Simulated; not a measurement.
# TaSi2As4 bilayer, AB: dipole of the cell against applied field, fitted and tested on a withheld row

System: TaSi2As4 bilayer, AB, 8 As, 4 Si and 2 Ta in the cell. Cell as run: a = 3.633, b = 3.633, c = 40.858 Å, angles 90.0, 90.0, 120.0°, 14 atoms. From the study “TaSi2As4 bilayer (AB) in a perpendicular field”.

Method: plane-wave DFT, PBE-D3(BJ), built-in PAW; response to a field along the normal, atoms held. The program's warnings: xc potential rough in thin density. There is no gap over 0.03 eV, with or without the field. The first relaxation ran with spin and lost its moment, and the later runs have none; other magnetic states were not tried. Spin-orbit coupling is left out, which matters for the bands of elements this heavy. The outer anions sit over the metal atoms, one of several polytypes of such layers and not the lowest for every compound.

The table, with one value held back:

| applied field (V/Å) | dipole of the cell (e·Å) |
| --- | --- |
| -0.3 | -0.473 |
| -0.1 | -0.158 |
| 0 | 0.000 |
| 0.1 | ? |
| 0.5 | 0.788 |

Q: Choose a law, fit it, and give the withheld dipole of the cell (applied field = 0.1 V/Å).

**Law.** In a weak field the induced dipole is proportional to the field, so the points should lie on a straight line whose intercept is the permanent dipole. In symbols, p = c0 + c1 F, with dipole of the cell in e·Å.

**Fit.** Least squares on 4 rows: the means are 0.025 for F and 0.03925 for the value; the sums about the means are Sxx = 0.3475 and Sxy = 0.547775. So c1 = Sxy/Sxx = 1.57633 and c0 = 0.03925 − c1 × 0.025 = -1.5827e-4.

| applied field (V/Å) | computed | fit | computed − fit |
| --- | --- | --- | --- |
| -0.3 | -0.473 | -0.4731 | 0.0001 |
| -0.1 | -0.158 | -0.1578 | -0.0002 |
| 0 | 0.000 | -0.0002 | 0.0002 |
| 0.5 | 0.788 | 0.7880 | 0.0000 |

The slope, 1.58 e Å²/V, is the response of the cell; times 14.40 eV Å it is a polarisability volume α of 22.7 Å³. Over the cell's area of 11.43 Å², 4πα/A = 25 Å, which in a slab model is d (1 − 1/ε).

**Prediction.** At applied field = 0.1 V/Å the law predicts 0.1575 e·Å. The computed value is 0.157 e·Å, within one unit of its last digit of the prediction. The row lies between fitted rows, so this is an interpolation. The miss is of the size of the rounding of the printed values.

Wall times in the study that this comes from, which may hold more runs than are used here (PBE-D3(BJ), TaSi2As4, 14 atoms, k-mesh 18×18×1, cutoff 420 eV), all on 4 threads of Arm Neoverse V1, shared host:

| run | runs | wall time |
| --- | --- | --- |
| SCF, bands and DOS | 2 | 2.9 to 3.1 min each |
| SCF and bands | 3 | 2.3 to 2.4 min each |

[Hosts, paths, dates, database ids (printed as entryN), source tags and the programs' standing remarks are cut or masked in the printed files.]

[Maps of the electrostatic potential energy from the program leave out the sawtooth potential of an applied field or a dipole correction, so their vacuum need not be flat; planar profiles and work functions include it.]
